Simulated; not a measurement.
# Photoemission of amorphous Al2O3

Aim: make a small model of amorphous Al2O3 and see how disorder spreads its core levels and valence spectrum.

Method: DFT, r2SCAN, plane-wave PAW, default files, scalar-relativistic.

## (1) The starting structure

The cell holds 40 atoms: 16 Al and 24 O. Cell: a = 7.588 Å, b = 7.588 Å, c = 7.588 Å, α = 90.0°, β = 90.0°, γ = 90.0°. How the cell was made: glass; density 3.1 g/cm³; hottest run set to 3500 K; random start, relaxed, three short dynamics runs, relaxed.

## (2) Relaxation

Random starting positions are first pushed apart, with loose settings.

Input file input.yaml:

```yaml
crystal:
  lattice:
    - [7.5882080952, 0.0, 0.0]
    - [0.0, 7.5882080952, 0.0]
    - [0.0, 0.0, 7.5882080952]
  atoms:
    - { symbol: Al, position: [0.6250954666, 0.897213801, 0.7756856902] }
    - { symbol: Al, position: [0.22520719, 0.3001662849, 0.8735534454] }
    - { symbol: Al, position: [0.0052653046, 0.8212284184, 0.7970694288] }
    - { symbol: Al, position: [0.4679349528, 0.3030324268, 0.2784256121] }
    - { symbol: Al, position: [0.2548695877, 0.4450763059, 0.504548259] }
    - { symbol: Al, position: [0.6221792294, 0.9889601477, 0.2153086982] }
    - { symbol: Al, position: [0.1602120339, 0.6125396043, 0.043942008] }
    - { symbol: Al, position: [0.9171677732, 0.6292262545, 0.5141176466] }
    - { symbol: Al, position: [0.5476351992, 0.3221633098, 0.7513249199] }
    - { symbol: Al, position: [0.909179314, 0.1510622781, 0.9334193923] }
    - { symbol: Al, position: [0.3460614391, 0.9481240614, 0.5733327176] }
    - { symbol: Al, position: [0.7170859043, 0.6296221828, 0.9715607085] }
    - { symbol: Al, position: [0.8401688172, 0.1124057415, 0.6037790253] }
    - { symbol: Al, position: [0.0302888339, 0.0202155734, 0.252768678] }
    - { symbol: Al, position: [0.8890728937, 0.3771387457, 0.266901142] }
    - { symbol: Al, position: [0.2833314054, 0.9617092749, 0.0257912926] }
    - { symbol: O, position: [0.1837391183, 0.1650478394, 0.4743480252] }
    - { symbol: O, position: [0.2696402227, 0.7924406058, 0.1840672215] }
    - { symbol: O, position: [0.6171288331, 0.4063122699, 0.4175955692] }
    - { symbol: O, position: [0.8309472126, 0.9150947467, 0.9898092514] }
    - { symbol: O, position: [0.6119250176, 0.6659855788, 0.6784055335] }
    - { symbol: O, position: [0.7241263048, 0.6939210762, 0.4210511412] }
    - { symbol: O, position: [0.853492915, 0.4032533947, 0.0032767419] }
    - { symbol: O, position: [0.7994915983, 0.68632865, 0.2124152008] }
    - { symbol: O, position: [0.702405878, 0.1295532466, 0.8150358692] }
    - { symbol: O, position: [0.8623562657, 0.2929399025, 0.7577306032] }
    - { symbol: O, position: [0.2880065728, 0.3054911116, 0.0770172667] }
    - { symbol: O, position: [0.5722482908, 0.5067256648, 0.0751085387] }
    - { symbol: O, position: [0.1248743824, 0.8847794579, 0.4741520378] }
    - { symbol: O, position: [0.3236288616, 0.571122857, 0.7522445136] }
    - { symbol: O, position: [0.5892848554, 0.8027783742, 0.5504706805] }
    - { symbol: O, position: [0.1350876935, 0.5449458616, 0.7336871328] }
    - { symbol: O, position: [0.1012928424, 0.2495194621, 0.1736811883] }
    - { symbol: O, position: [0.9820931183, 0.7507221465, 0.1163443715] }
    - { symbol: O, position: [0.4557505957, 0.6617555983, 0.5078695682] }
    - { symbol: O, position: [0.2808788646, 0.0339110485, 0.3311101616] }
    - { symbol: O, position: [0.7551807041, 0.2558381601, 0.4045484334] }
    - { symbol: O, position: [0.4328039319, 0.1398176464, 0.0610371475] }
    - { symbol: O, position: [0.1865705014, 0.1064201501, 0.6971332382] }
    - { symbol: O, position: [0.0340765679, 0.4043189806, 0.5779583629] }
kpoints:
  mp_grid: { grid: [1, 1, 1] }
scf:
  occupations: { method: fermi_dirac, width: 0.1 }
  n_extra_bands: 26
hamiltonian:
  xc: r2scan
  pseudopotentials: { kind: paw }
output:
  forces: true
basis:
  ecutwfc: 320
relax:
  f_tol: 0.2
  max_steps: 25
```

On the command line:

```bash
$ dft run input.yaml --threads 8 --pin off --max-ram 40960MiB --backend cuda --events-out ev --progress --plain --runs-dir out
```

Numbers of over 12 decimals in the logs are rounded to 6 here.

Log:

```text
Warning: basis.ecutwfc = 320 eV is below the records' recommended 500 eV, and the density's cutoff is lower with it unless basis.ecutrho_ratio is high enough to keep the records' density cutoff: compare with a run at a higher cutoff
The last accepted step is kept in <dir> (removed where the run ends without a failure and the disk answers)
scf.n_extra_bands = 26 over 96 filled bands (N_el = 192.0): the run solves 122 bands
Engine: dft, aarch64-unknown-linux-gnu
Pseudopotentials: kind: paw
Pseudopotential: Al, paw, valence charge 3, recommended cutoff 500 eV (meta_gga), Al.paw
Pseudopotential: O, paw, valence charge 6, recommended cutoff 500 eV (meta_gga), O.paw
Functional definition: r2SCAN
  parameter k0 = 0.174
  parameter k1 = 0.065
  parameter a1 = 4.9479
  exchange = r2scan_x(k0 = k0, k1 = k1, a1 = a1)
  correlation = r2scan_c
[...]
Crystal: 40 atoms, lattice volume = 436.936 Å³
Basis set: ecut = 320 eV, 5695 PW (Γ), exchange–correlation on 180×180×180 points (64 copies of the dense FFT grid, shifted against one another)
Bands: 122, of which v1, the nominal top of the filled ones, is band 96 counted from 1 (95 counted from 0)
Symmetry: 1 space group operations
Space group: P1 (ITA 1), of the structure as read, at distance tolerance 7.6e-5 Å
k-points: 1
Non-local potential: Al, projectors of the file, l = 0: 2, l = 1: 2, l = 2: 1
Non-local potential: O, projectors of the file, l = 0: 2, l = 1: 2, l = 2: 1
PAW form: soft (Blöchl's): semilocal exchange-correlation on the pseudo side does not see the compensation charge
PAW frozen core: Al, regenerated for the run's functional (the file was generated under x = pbe(κ = 0.804, μ = 0.219515), c = pbe(β = 0.066725))
PAW frozen core: O, regenerated for the run's functional (the file was generated under x = pbe(κ = 0.804, μ = 0.219515), c = pbe(β = 0.066725))
PAW one-centre angular grid: Al, 302 points (default); XC on 160 Gauss nodes
PAW one-centre angular grid: O, 302 points (default); XC on 160 Gauss nodes
Initial density: superposition of atomic densities (neutral atoms: chi_scale 0, normalization atom), corrected by the library's trained network
Initial wavefunctions: pseudopotential atomic-orbital guess
[...]
Functional: x = r2scan, c = r2scan; τ floored in thin density (d = 2e-4 eV/Å³)
SCF iter   1: F=—  HF=-22229.985682 eV  |F-HF|=—  |Δ(HF+E_count)|=         —  Δρ=2.50e-2  dr2=2.56e0  dr2_τ=2.23e0  ethr=1.77e-3  ⟨swp⟩=6.0  Hψ=486  notcnv=0  defer=2
preconditioner: auto → Kerker (q_TF=auto, 2.379 Å⁻¹)  [metal: Δε(μ)=0.083 eV  Ē_g=10.994 eV  σ=0.100 eV  W_gap=0.20  n_scr=92 (ndim 8)  ℏωp=24.1 eV  f_vac=0.001  D(μ)=14.81/eV (n_scr^D=92)]
[...]
relax step   2: F+E_penalty+E_count = -22246.88866621 eV  Δ(F+E_penalty+E_count) = -1.580e1 eV  max|allowed force component| = 8.080e0 eV/Å  Δτ_max = 0.1949 Å  (11 SCF iters, dr2 threshold 1.00e-4 eV, accepted)
[...]
relax step   7: F+E_penalty+E_count = -22298.16775297 eV  Δ(F+E_penalty+E_count) = -7.533e0 eV  max|allowed force component| = 3.184e0 eV/Å  Δτ_max = 0.1955 Å  (8 SCF iters, dr2 threshold 1.00e-4 eV, accepted)
[...]
relax step  17: F+E_penalty+E_count = -22327.23350945 eV  Δ(F+E_penalty+E_count) = -1.117e0 eV  max|allowed force component| = 1.594e0 eV/Å  Δτ_max = 0.2000 Å  (7 SCF iters, dr2 threshold 1.00e-4 eV, accepted)
[...]
relax step  25: F+E_penalty+E_count = -22330.98190470 eV  Δ(F+E_penalty+E_count) = -4.088e-1 eV  max|allowed force component| = 6.631e-1 eV/Å  Δτ_max = 0.2000 Å  (10 SCF iters, accepted)
Step failed. What follows is not a result of the run: it is the report of the last solve that finished, which converged after 10 SCF iterations.
Free energy (F): -22330.981905 eV
Harris-Foulkes:  -22330.981905 eV  (|F-HF|=1.03e-8)
Internal energy: -22330.981470 eV  (E = F + TS)
E sigma→0 (E₀):  -22330.981687 eV
Entropy (-TS):   -0.000435 eV (-0.011 meV/atom)
Fermi energy:    8.390787 eV
--- Per-component energies (eV) ---
  E_band       = -401.907583
  E_kinetic    = 4749.209211
  E_local      = -10876.403015  (includes V_loc(G=0)·N_el)
  E_nonlocal   = 1240.950338
  E_hartree    = 4166.872409
  E_xc         = -2391.004273
  E_vxc        = -3101.322221  (∫ρ·V_xc dr)
  E_paw        = -11407.864719  (= ΣΔE_a)
  E_vpaw       = -940.820204  (= ΣTr[D̂ρ^β])
  E_aug_tail   = 0.153070  (compensation charges beyond the density's cutoff)
  E_vtau       = 192.581614  (kinetic-family band-sum trace: ∫τ·v_τ [+ j·A + Jᵃ·Aᵃ] dr)
  E_ewald      = -7811.166180
  E_core_change = -1.728311  (= ΣΔE_core)
  E_smearing   = -0.000435  (= −TS)
  E_closure    = -0.000000  (closes the sum)
  Σ components = -22330.981905   (vs F -22330.981905, Δ=0.00e0)
--- Forces (eV/Å), atoms counted from 1 ---
  atom   1  Al    -0.10516474    -0.14093740    -0.07017946
  atom   2  Al    -0.17125157     0.00310935     0.15560451
  atom   3  Al     0.13888628     0.18321874    -0.00592302
  atom   4  Al     0.16227468     0.18767276     0.11275919
  atom   5  Al     0.11538441    -0.24144486    -0.13200930
  atom   6  Al    -0.08158798    -0.46123445    -0.04474563
  atom   7  Al    -0.05799873    -0.09207016     0.10027249
  atom   8  Al     0.11947738     0.19029460     0.21666213
[...]
atom  37  O     -0.22231058     0.08177802    -0.15360664
  atom  38  O      0.04350954    -0.05596851     0.06025342
  atom  39  O     -0.09741605    -0.00195549    -0.07365549
  atom  40  O     -0.06855571     0.12555271     0.00935157
  max |Σ_I F_I| component: 3.01e-4 eV/Å
End of that report.
this run last wrote the structure of step 25 to <dir>
Error: geometry relaxation did not converge after 25 steps: max|allowed force component| = 6.63e-1 eV/Å (threshold 2.0e-1). Raise `relax.max_steps` over both its present limit and 25, loosen `relax.f_tol`, or start from a geometry closer to equilibrium. Where this run's directory can be resumed (`checkpoint.write`), a resume goes on for up to `relax.max_steps` more
```

Elapsed: 9.5 s, on 1 × NVIDIA GB200 with 8 threads of Arm Neoverse V2, shared host; peak memory 1.1 GiB.

The run stopped without converging, so none of its numbers is a property of the system.

The program's message: “Error: geometry relaxation did not converge after 25 steps: max|allowed force component| = 6.63e-1 eV/Å (threshold 2.0e-1). Raise `relax.max_steps` over both its present limit and 25, loosen `relax.f_ …”

(Part 1 of 7 ends here.)

[Logs are printed without paths, hosts, clocks, repeated set-up lines and the standing remarks that a program may print on its own settings, such as how far it seeks lower states.]

[Hosts, paths, dates, database ids (printed as entryN), source tags and the programs' standing remarks are cut or masked in the printed files.]

[Maps of the electrostatic potential energy from the program leave out the sawtooth potential of an applied field or a dipole correction, so their vacuum need not be flat; work functions include it.]
